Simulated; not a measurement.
# Polarity and tunnelling in Zn/BeO/Ru, part 3 of 6

Both polarities of the barrier in Zn/BeO/Ru, relaxed and compared. The lower electrode is Zn hcp(0001), the upper one Ru hcp(0001); the barrier is BeO wurtzite(0001) (whole bilayers). In the first transport cell, after relaxation, the nearest pair of electrode and barrier is Zn–O at 2.13 Å, along the normal, at the lower face and Ru–Be at 2.68 Å, along the normal, at the upper one. All share a net of side 2.66 Å, which strains the lower electrode by +0.0 %, the upper one by -2.2 % and the barrier by -1.8 %, against typed lattice constants near PBE's. The first steps treat the bulk electrodes alone.

PBE DFT, plane waves, PAW files (the session's first sound run).

So far. Step 4 (Relaxation, box 41.6 Å, polarity O face on the lower …): The largest force component on a free atom ends at 0.026 eV/Å. At one or more of this run's solves the program warned of density in the dipole ramp over its bound, where dipole, forces and levels can be off.

## 5. Transmission over a wide range of energy, polarity O face on the lower electrode, gap between the electrodes 11.97 Å

This step: PBE DFT, plane waves, PAW files; ballistic transmission by layer matching between semi-infinite leads.

System of this step: Zn/BeO/Ru. The cell holds 30 atoms: 11 Zn, 4 O, 4 Be and 11 Ru. Its edges and angles: a = 2.660 Å, b = 2.660 Å, c = 73.002 Å, α = 90.0°, β = 90.0°, γ = 120.0°. Regions: left electrode, 11 atoms (11 Zn); barrier, 8 atoms (4 O and 4 Be); right electrode, 11 atoms (11 Ru). Vacuum lies along c.

The relaxed core is set between ideal electrode layers (this cell holds 8 atomic planes between the electrodes; where that differs from the relaxed slab, whole periods were copied in or cut out without a new relaxation), which the solver continues as semi-infinite leads. A wide energy window on a coarse mesh (18×18) shows where the Fermi level lies against the barrier's bands; the projected density of states shows how far the metals' states reach in.

input.yaml

```yaml
crystal:
  lattice:
    - [2.66, 0.0, 0.0]
    - [-1.33, 2.3036275741, 0.0]
    - [0.0, 0.0, 73.0015144121]
  atoms:
    - { symbol: Zn, position: [0.33333333, 0.66666667, 0.0958884217] }
    - { symbol: Zn, position: [0.0, 0.0, 0.1306314079] }
    - { symbol: Zn, position: [0.33333333, 0.66666667, 0.1653743941] }
    - { symbol: Zn, position: [0.0, 0.0, 0.2001173802] }
    - { symbol: Zn, position: [0.33333333, 0.66666667, 0.2348603664] }
    - { symbol: Zn, position: [0.0, 0.0, 0.2696033526] }
    - { symbol: Zn, position: [0.33333333, 0.66666667, 0.3043463387] }
    - { symbol: Zn, position: [0.0, 0.0, 0.3390893249] }
    - { symbol: Zn, position: [0.33333333, 0.66666667, 0.3738323111] }
    - { symbol: Zn, position: [0.0, 0.0, 0.4085752972] }
    - { symbol: Zn, position: [0.33333333, 0.66666667, 0.4427311241] }
    - { symbol: O, position: [0.33333333, 0.66666667, 0.4719484392] }
    - { symbol: Be, position: [0.66666667, 0.33333333, 0.4786377681] }
    - { symbol: O, position: [0.66666667, 0.33333333, 0.5022297756] }
    - { symbol: Be, position: [0.33333333, 0.66666667, 0.5090968651] }
    - { symbol: O, position: [0.33333333, 0.66666667, 0.5326329427] }
    - { symbol: Be, position: [0.66666667, 0.33333333, 0.5395063156] }
    - { symbol: O, position: [0.66666667, 0.33333333, 0.5631208849] }
    - { symbol: Be, position: [0.33333333, 0.66666667, 0.569987263] }
    - { symbol: Ru, position: [0.33333333, 0.66666667, 0.6066936674] }
    - { symbol: Ru, position: [0.0, 0.0, 0.6359703777] }
    - { symbol: Ru, position: [0.33333333, 0.66666667, 0.6657638444] }
    - { symbol: Ru, position: [0.0, 0.0, 0.6955573112] }
    - { symbol: Ru, position: [0.33333333, 0.66666667, 0.7253507779] }
    - { symbol: Ru, position: [0.0, 0.0, 0.7551442446] }
    - { symbol: Ru, position: [0.33333333, 0.66666667, 0.7849377114] }
    - { symbol: Ru, position: [0.0, 0.0, 0.8147311781] }
    - { symbol: Ru, position: [0.33333333, 0.66666667, 0.8445246448] }
    - { symbol: Ru, position: [0.0, 0.0, 0.8743181116] }
    - { symbol: Ru, position: [0.33333333, 0.66666667, 0.9041115783] }
kpoints:
  mp_grid: { grid: [12, 12, 1] }
scf:
  occupations: { method: fermi_dirac, width: 0.1 }
  max_iter: 150
hamiltonian:
  xc: pbe
output:
  transmission:
    kmesh: [18, 18]
    e_range: [-4, 2]
    de: 0.1
    leads: [[4, 6], [24, 26]]
  dos: { projected: true, e_range: [-6, 5], de: 0.05 }
  write_potential: true
  write_density: true
  volumetric_format: npy
  elf: true
```

Started as:

```bash
$ dft run input.yaml --threads 4 --pin off --max-ram 12288MiB --backend cpu --events-out ev --progress --plain --runs-dir out
```

Numbers of over 12 decimals in the logs are rounded to 6 here.

The log of the run:

```text
[...]
Crystal: 30 atoms, lattice volume = 447.328 Å³
Basis set: ecut = 420 eV, 8913 PW (Γ)
Bands: 204, of which v1, the nominal top of the filled ones, is band 170 counted from 1 (169 counted from 0)
Symmetry: 6 space group operations
[...]
k-points: 19 of 144 (time reversal used)
[...]
SCF iter   1: F=—  HF=-103827.368279 eV  |F-HF|=—  |Δ(HF+E_count)|=         —  Δρ=3.23e-2  dr2=1.65e3  ethr=1.77e-3  ⟨swp⟩=9.2  Hψ=19054  notcnv=0  defer=42
[...]
SCF iter  11: F=-103824.502333 eV  HF=-103824.502333 eV  |F-HF|=7.20e-8  |Δ(HF+E_count)|=   4.02e-9  Δρ=1.89e-6  dr2=8.90e-8  ethr=2.94e-11  ⟨swp⟩=13.8  Hψ=15775  notcnv=0
SCF 1 converged in 11 iterations: F = -103824.502333 eV  dr2 = 8.90e-8
[...]
transmission: 242 of 2405 steps passed
transmission: 482 of 2405 steps passed
[...]
transmission: 2405 of 2405 steps passed
WARN: The output density's exchange-correlation potential varies sharply where the density is thin. Do not read a vacuum level from v_tot or v_xc, or from such a field of the output density. On a cell that repeats whose density bears no net charge and no dipole along the vacuum's axis use v_es (v_loc + v_h of the components); under efield.dipole_correction with no amplitude use v_es + v_field, which holds any externa [...]
SCF converged after 11 iterations
Free energy (F): -103824.502333 eV
[...]
Internal energy: -103824.093886 eV  (E = F + TS)
E sigma→0 (E₀):  -103824.298109 eV
Entropy (-TS):   -0.408447 eV (-13.615 meV/atom)
Fermi energy:    12.307252 eV
[...]
--- Band table (eV; the first three rows and the last of 19) ---
  k-point 0: bands = [... 166 lower, 10.3245, 10.6243, 10.9038, 11.2095, 11.2095, 11.4087, 11.4580, 11.4580, ... 30 higher]
  k-point 1: bands = [... 166 lower, 10.5167, 10.5529, 10.9166, 10.9808, 11.0728, 11.0808, 11.2607, 11.3517, ... 30 higher]
  k-point 2: bands = [... 166 lower, 10.6046, 10.6928, 10.7823, 10.8050, 10.9410, 11.0474, 11.1242, 11.2462, ... 30 higher]
  k-point 18: bands = [... 166 lower, 12.9023, 12.9303, 13.0225, 13.0295, 13.0774, 13.2308, 13.2347, 13.2441, ... 30 higher]
--- Transmission ---
  basis      : 55 plane waves across, 65 finite elements along
  points     : 37, standing for a mesh of 18 x 18
  energies   : 61 from -4.000000 to 2.000000 eV about the Fermi level, 0.100000 eV apart; the leads are filled to 0.000000 eV, and channels, transmission and decay are at 0.000000 eV
  crystal 0  : Zn2, at the sites [4, 6], period 5.0726 Å, over 25.36 Å; its Hamiltonian steps by up to 81.4 meV: too much for a lead, lay more layers or, if its atoms are ordered, name the step of that order
    offset         : up to 0.0000 Å between an atom of the period and one for which it stands
    channels       : 5.401235e-1 a spin
    conductance    : none, the energies end too early or step too widely for 300 K: set another output.transmission.e_range or a lower de, or, where they end at an eighth of basis.ecutwfc, a higher one
    slowest decay  : 0.0130 /Å at (0.3333, 0.1111)
  crystal 1  : Ru2, at the sites [24, 26], period 4.3499 Å, over 21.75 Å; its Hamiltonian steps by up to 4.0 meV
[...]
channels       : 1.395062e0 a spin
[...]
slowest decay  : 0.0792 /Å at (0.2778, 0.1667)
  junction   : crystal 0 to crystal 1, 19.11 to 52.56 Å
    transmission   : 1.170046e-4 a spin
[...]
```

It took 3.7 min on 4 threads of Arm Neoverse V1, shared host; peak memory 3.2 GiB.

Reading the cycles: dr2 is the Hartree energy of the density residual (eV), the measure of convergence; HF is the Harris–Foulkes estimate of the energy, which meets the free energy F at convergence.

Numbers from this step:

* free energy: -103824.5023 eV
* Fermi energy: 12.31 eV
* level to which the leads are filled: 0 eV from the Fermi level
* transmission at the Fermi level (a spin, zone mean): 1.17e-4
* channels of the lower lead: 0.5401
* channels of the upper lead: 1.395
* potential step in the lower lead: 81.4 meV
* potential step in the upper lead: 4 meV

One spin. Transmission, zone mean against energy, zero at the Fermi level:

| energy (eV) | transmission, zone mean |
| --- | --- |
| -4.00 | 0.0284 |
| -3.80 | 0.0437 |
| -3.70 | 0.0629 |
| -3.50 | 0.0163 |
| -3.40 | 0.0179 |
| -3.20 | 0.0194 |
| -3.00 | 0.0102 |
| -2.90 | 0.0143 |
| -2.80 | 0.0220 |
| -2.70 | 0.0208 |
| -2.50 | 0.0212 |
| -2.40 | 0.00897 |
| -2.20 | 0.00520 |
| -2.10 | 0.00474 |
| -1.90 | 0.00357 |
| -1.70 | 0.00353 |
| -1.60 | 0.00389 |
| -1.40 | 0.00127 |
| -1.20 | 8.4e-4 |
| -1.10 | 0.00140 |
| -0.90 | 4.9e-4 |
| -0.80 | 5.1e-4 |
| -0.60 | 9.3e-4 |
| -0.40 | 5.3e-4 |
| -0.30 | 4.9e-4 |
| -0.10 | 4.6e-4 |
| 0.00 | 1.2e-4 |
| 0.10 | 1.1e-4 |
| 0.20 | 8.9e-5 |
| 0.40 | 7.2e-5 |
| 0.50 | 6.8e-5 |
| 0.70 | 5.4e-5 |
| 0.90 | 5.5e-5 |
| 1.00 | 5.2e-5 |
| 1.20 | 5.5e-5 |
| 1.40 | 7.4e-5 |
| 1.50 | 7.9e-5 |
| 1.70 | 8.3e-5 |
| 1.80 | 8.5e-5 |
| 2.00 | 8.1e-5 |

One spin. The open channels, zone mean by energy, zero at the Fermi level:

```csv
energy (eV),lower lead,upper lead
-4.00,0.725,1.48
-3.80,0.744,1.71
-3.60,0.759,1.18
-3.40,0.781,0.694
-3.20,0.818,1.44
-3.00,0.762,1.77
-2.80,0.846,1.68
-2.60,0.809,1.62
-2.30,0.827,1.56
-2.10,0.855,1.59
-1.90,0.836,1.70
-1.70,0.799,1.88
-1.50,0.799,1.72
-1.30,0.781,1.52
-1.10,0.818,1.54
-0.90,0.781,1.51
-0.70,0.707,1.58
-0.50,0.688,1.64
-0.30,0.633,1.38
-0.10,0.540,1.41
0.00,0.540,1.40
0.10,0.571,1.36
0.30,0.744,1.41
0.60,0.855,1.49
0.80,0.855,1.84
1.00,0.954,1.89
1.20,0.917,1.82
1.40,1.18,2.01
1.60,1.19,1.44
1.80,1.19,1.5
2.00,1.16,0.639
```

Transmission over k1 and k2. At 0.0000 eV from the Fermi level; zeros and values more than six decades under the largest are shown at that floor.

log10 of the mean of each cell; the least values stand at a floor. Values, 12 rows by 16 columns:
```
-7.9 -7.9 -7.9 -7.9 -7.9 -7.9 -7.9 -7.9 -7.9 -7.9 -7.9 -5.1 -4.1 -4.3 -5.4 -7.9
-4.3 -7.9 -7.9 -7.9 -7.2 -7.3 -7.0 -7.9 -7.9 -7.9 -4.8 -4.4 -5.0 -5.6 -5.6 -4.8
-5.4 -7.9 -7.7 -5.1 -4.9 -4.7 -4.5 -4.5 -4.7 -5.7 -7.4 -5.8 -4.2 -4.3 -5.3 -3.9
-4.3 -7.9 -7.6 -5.9 -4.5 -3.8 -3.5 -3.5 -3.7 -4.4 -6.3 -7.9 -6.0 -4.4 -4.9 -5.1
-7.9 -7.9 -7.4 -5.8 -4.3 -3.5 -3.1 -3.1 -3.1 -3.3 -3.8 -4.8 -6.0 -7.9 -7.9 -7.9
-7.9 -7.9 -7.9 -5.1 -4.6 -3.6 -3.1 -3.1 -2.1 -3.1 -3.3 -3.9 -4.9 -5.3 -7.9 -7.9
-7.9 -7.9 -7.9 -7.9 -5.6 -4.5 -3.5 -3.2 -3.1 -3.1 -3.1 -3.5 -4.4 -5.8 -7.9 -7.9
-4.3 -7.9 -4.8 -4.5 -7.5 -6.5 -4.6 -3.7 -3.3 -3.2 -3.3 -3.6 -4.4 -6.4 -7.8 -7.9
-4.9 -4.2 -5.2 -4.4 -4.5 -6.3 -7.1 -5.4 -4.7 -4.3 -4.2 -4.5 -4.9 -5.4 -7.6 -7.9
-4.3 -4.2 -5.5 -4.5 -4.4 -4.4 -4.9 -7.9 -5.1 -5.7 -6.3 -5.9 -5.2 -5.6 -7.9 -7.9
-7.9 -7.9 -5.4 -4.5 -4.5 -5.6 -7.9 -7.9 -7.9 -7.9 -7.9 -7.9 -7.9 -7.9 -7.9 -7.9
-7.9 -7.9 -4.7 -4.2 -4.5 -4.4 -4.9 -7.9 -7.9 -7.9 -4.8 -4.5 -5.5 -4.4 -4.9 -7.9
```
Columns: k1 (b1) from -0.5 to 0.444; rows upwards: k2 (b2) from -0.5 to 0.444.

Open channels of the lower lead over k1 and k2. At 0.0000 eV from the Fermi level.

Values, 12 rows by 16 columns, each cell a mean:
```
0.00 0.00 0.00 0.00 0.00 0.00 0.00 0.00 0.00 0.00 0.00 0.30 0.85 1.00 0.22 0.00
0.59 0.00 0.00 0.30 0.67 0.67 0.67 0.67 0.00 0.00 0.22 0.67 0.85 0.56 0.59 0.67
0.89 0.00 0.33 1.00 1.00 1.00 1.00 1.00 1.00 0.85 0.22 0.30 0.85 1.00 0.74 0.96
0.89 0.00 0.33 1.00 1.00 1.00 1.00 1.00 1.00 1.00 0.89 0.37 0.19 0.78 0.22 0.30
0.00 0.00 0.33 1.00 1.00 1.00 1.00 1.00 1.00 1.00 1.00 1.00 0.63 0.11 0.00 0.00
0.00 0.00 0.11 0.63 1.00 1.00 1.00 1.00 1.00 1.00 1.00 1.00 1.00 0.33 0.00 0.00
0.00 0.00 0.00 0.30 0.85 1.00 1.00 1.00 1.00 1.00 1.00 1.00 1.00 1.00 0.22 0.00
0.59 0.00 0.22 0.37 0.19 0.78 1.00 1.00 1.00 1.00 1.00 1.00 1.00 1.00 0.22 0.00
1.00 0.85 0.56 1.00 0.63 0.11 0.52 0.96 1.00 1.00 1.00 1.00 1.00 1.00 0.22 0.00
1.00 1.00 0.78 0.63 1.00 0.78 0.15 0.30 0.41 1.00 1.00 1.00 1.00 0.56 0.07 0.00
0.00 0.00 0.33 1.00 0.63 0.11 0.00 0.00 0.00 0.00 0.00 0.00 0.00 0.00 0.00 0.00
0.00 0.00 0.33 1.00 1.00 0.78 0.15 0.00 0.00 0.00 0.22 0.67 0.67 0.67 0.15 0.00
```
Columns: k1 (b1) from -0.5 to 0.444; rows upwards: k2 (b2) from -0.5 to 0.444.

Open channels of the upper lead over k1 and k2. At 0.0000 eV from the Fermi level.

Values, 12 rows by 16 columns, each cell a mean:
```
2.41 3.00 2.33 0.56 0.00 0.00 0.52 2.15 3.00 2.56 1.00 1.00 1.00 1.00 1.00 1.00
1.07 1.67 1.44 0.56 0.37 0.67 0.67 0.37 1.67 1.52 1.00 1.00 1.00 1.00 1.00 1.00
1.78 0.00 0.11 1.07 2.00 2.00 2.00 2.00 1.85 0.59 0.22 0.59 1.33 1.11 1.00 1.00
1.19 0.00 0.33 1.44 2.00 2.00 2.00 2.00 2.00 1.93 1.33 0.37 0.37 0.89 1.00 1.00
1.67 1.37 0.44 1.26 2.00 2.00 2.00 2.00 2.00 2.00 2.00 1.70 0.59 0.67 1.52 1.67
3.00 2.85 1.78 1.26 2.00 2.00 2.00 2.00 2.59 2.00 2.00 2.00 1.63 1.11 2.56 3.00
2.33 2.33 1.89 0.56 0.93 1.89 2.00 2.00 2.00 2.00 2.00 2.00 2.00 0.89 0.59 2.15
1.00 1.00 1.00 0.56 0.19 1.00 1.85 2.00 2.00 2.00 2.00 2.00 2.00 1.33 0.22 0.30
1.89 1.00 1.00 1.30 1.11 0.22 0.52 1.26 2.00 2.00 2.00 2.00 2.00 1.11 0.15 0.00
1.30 1.00 1.00 1.00 1.19 0.89 0.67 0.67 1.26 0.81 1.33 1.33 0.96 0.67 0.67 0.67
1.59 1.00 1.00 1.00 1.00 1.00 1.00 2.78 2.85 1.37 0.22 0.00 0.00 0.67 2.56 3.00
2.93 2.04 1.00 1.30 1.67 1.22 1.00 2.78 3.00 2.56 0.89 0.96 1.33 1.11 1.52 2.85
```
Columns: k1 (b1) from -0.5 to 0.444; rows upwards: k2 (b2) from -0.5 to 0.444.

Projected DOS an atom over height of the atomic layer and energy from the Fermi level. Layers: Zn Zn Zn Zn Zn Zn Zn Zn Zn Zn Zn O Be O Be O Be O Be Ru Ru Ru Ru Ru Ru Ru Ru Ru Ru Ru; projections on atoms miss part of the total, and the computed bands can run out at the top of the range; a column is the mean of 2 neighbouring layers, the last of those left over.

Values in states/eV, 22 rows by 15 columns, each cell a mean:
```
0.04 0.03 0.03 0.03 0.03 0.04 0.01 0.00 0.01 0.16 0.13 0.14 0.12 0.13 0.14
0.05 0.03 0.04 0.04 0.05 0.05 0.01 0.00 0.01 0.15 0.27 0.23 0.24 0.24 0.25
0.06 0.04 0.05 0.05 0.05 0.04 0.01 0.00 0.01 0.18 0.16 0.18 0.19 0.19 0.17
0.07 0.07 0.07 0.07 0.08 0.06 0.01 0.00 0.01 0.16 0.18 0.17 0.16 0.16 0.20
0.08 0.09 0.08 0.07 0.08 0.06 0.01 0.00 0.01 0.17 0.21 0.21 0.20 0.20 0.24
0.09 0.08 0.07 0.08 0.09 0.07 0.01 0.00 0.01 0.27 0.39 0.39 0.40 0.38 0.41
0.13 0.10 0.13 0.12 0.16 0.07 0.00 0.00 0.01 0.43 1.26 1.33 1.31 1.31 0.95
0.14 0.15 0.12 0.12 0.11 0.05 0.01 0.00 0.01 0.58 1.52 1.56 1.55 1.59 1.54
0.14 0.16 0.15 0.17 0.14 0.05 0.00 0.00 0.01 0.62 1.14 1.07 1.08 1.10 1.24
0.07 0.10 0.11 0.09 0.06 0.05 0.00 0.00 0.01 0.62 0.87 0.86 0.87 0.86 1.29
0.06 0.05 0.05 0.07 0.08 0.09 0.00 0.00 0.02 0.70 0.85 0.82 0.79 0.81 1.14
0.09 0.08 0.07 0.07 0.11 0.11 0.00 0.00 0.02 0.71 0.95 0.91 0.95 0.94 1.21
0.15 0.12 0.12 0.13 0.15 0.16 0.01 0.01 0.03 0.73 1.11 1.11 1.13 1.08 1.23
0.18 0.17 0.17 0.18 0.18 0.18 0.01 0.01 0.03 1.01 1.46 1.59 1.57 1.54 1.74
0.16 0.20 0.20 0.18 0.14 0.29 0.04 0.01 0.03 1.07 1.47 1.45 1.46 1.49 1.67
0.19 0.14 0.14 0.15 0.14 0.53 0.14 0.03 0.03 0.76 1.44 1.52 1.50 1.55 1.42
0.26 0.23 0.22 0.22 0.25 1.11 0.62 0.16 0.03 0.46 0.98 1.05 1.04 1.01 0.95
0.23 0.25 0.25 0.25 0.23 0.80 0.70 0.46 0.12 0.63 1.23 1.15 1.20 1.22 1.29
0.20 0.19 0.18 0.19 0.17 0.72 0.95 0.89 0.44 0.56 1.22 1.32 1.28 1.27 1.13
0.22 0.17 0.18 0.17 0.20 0.51 0.48 0.90 0.61 0.64 1.29 1.23 1.21 1.17 1.40
0.23 0.22 0.24 0.24 0.22 0.46 0.52 0.62 0.74 0.51 1.50 1.31 1.32 1.33 1.26
0.21 0.22 0.21 0.21 0.19 0.37 0.44 0.48 0.84 0.29 1.53 1.45 1.47 1.49 0.94
```
Columns: height of the atomic layer (Å) from 8.27 to 64.9 (not evenly spaced); rows upwards: energy from the Fermi level (eV) from -6 to 5.

Electrostatic potential energy in the ca plane at fractional y = 0.667, with atoms of Zn and O and Be and Ru within 0.2 Å of it. With pseudopotentials it is smooth inside the atoms' cores, unlike the true potential.

Values in eV, 5 rows by 16 columns, each cell a mean:
```
  9  12  12  13   6  11  10  13  14   9  10 -15   5   9  11  -5
 10  12   8  12   7  12   7  11  11  -9   8  -4   8  -6   3   2
  7   7 -17  -5 -12  12 -13  -1  -2 -65  -4  10   9 -53 -28  11
  5   5 -25 -10 -18  12 -20  -5  -6 -72  -7  11   9 -60 -35  11
 11  11   2   8   4  12   3   8   8 -27   5   1   8 -20  -6   5
```
Columns run along c (16.0 Å, from fractional 0.48 to 0.70 of the cell; values clipped at the 3rd and 97th percentile), rows up along a (2.7 Å). Atoms in or near the plane, at fractional coordinates: Be at (0.51, 0.33), O at (0.53, 0.33), Be at (0.57, 0.33), Ru at (0.61, 0.33), Ru at (0.67, 0.33).

ELF in the ca plane at fractional y = 0.667, with atoms of Zn and O and Be and Ru within 0.2 Å of it. It is the smooth field of the valence electrons, not physical close to the nuclei.

Ten even steps from '0' (0.00) to '9' (0.83), each cell a mean:
```
22233333222222222333320123211478851013311378
22233333222222222333320123211478851013311368
22222222222222222222211478841267741368851257
33221012223333322210112799971134312799983124
43220001224554322200013985882000005995894000
43220001224454322200013985882000005995794000
33221002223333322210112799972123213799983023
22222222222222222222211479841257731378961147
```
Columns run along c (16.0 Å, from fractional 0.35 to 0.57 of the cell), rows up along a (2.7 Å). Atoms in or near the plane, at fractional coordinates: Zn at (0.37, 0.33), Zn at (0.44, 0.33), O at (0.47, 0.33), Be at (0.51, 0.33), O at (0.53, 0.33).

Valence density in the ca plane at fractional y = 0.667, with atoms of Zn and O and Be and Ru within 0.2 Å of it. It is the smooth field of the valence electrons, not physical close to the nuclei.

Ten steps, logarithmic in the rise over the least value, from '0' (0 e/Å³) to '9' (26 e/Å³), each cell a mean:
```
10000100000222100001000001100122210001100012
10000100000222100001000001100122210001100012
00001221000111000112200122210012210012210012
00013542000011000245421245420001100245420001
00026984100000000379831366530000001356631000
00026984100000000379831366530000001356631000
00014652000011000256521245420001101245420001
00001221000111000122210122210012110022210011
```
Columns run along c (16.0 Å, from fractional 0.35 to 0.57 of the cell), rows up along a (2.7 Å). Atoms in or near the plane, at fractional coordinates: Zn at (0.37, 0.33), Zn at (0.44, 0.33), O at (0.47, 0.33), Be at (0.51, 0.33), O at (0.53, 0.33).

At the Fermi level the transmission is 1.2e-4, as a zone mean for one spin on this coarse mesh. At the Fermi level the layers of this cell's barrier hold from 2.5e-4 to 0.062 states an eV and atom. In the worse lead the potential repeats within 81 meV, which the program flags as too much for a lead, so G carries that doubt.

(Continued in part 4 of 6.)

[Logs are printed without paths, hosts, clocks, repeated set-up lines and the standing remarks that a program may print on its own settings, such as how far it seeks lower states.]

[Hosts, paths, dates, database ids (printed as entryN), source tags and the programs' standing remarks are cut or masked in the printed files.]
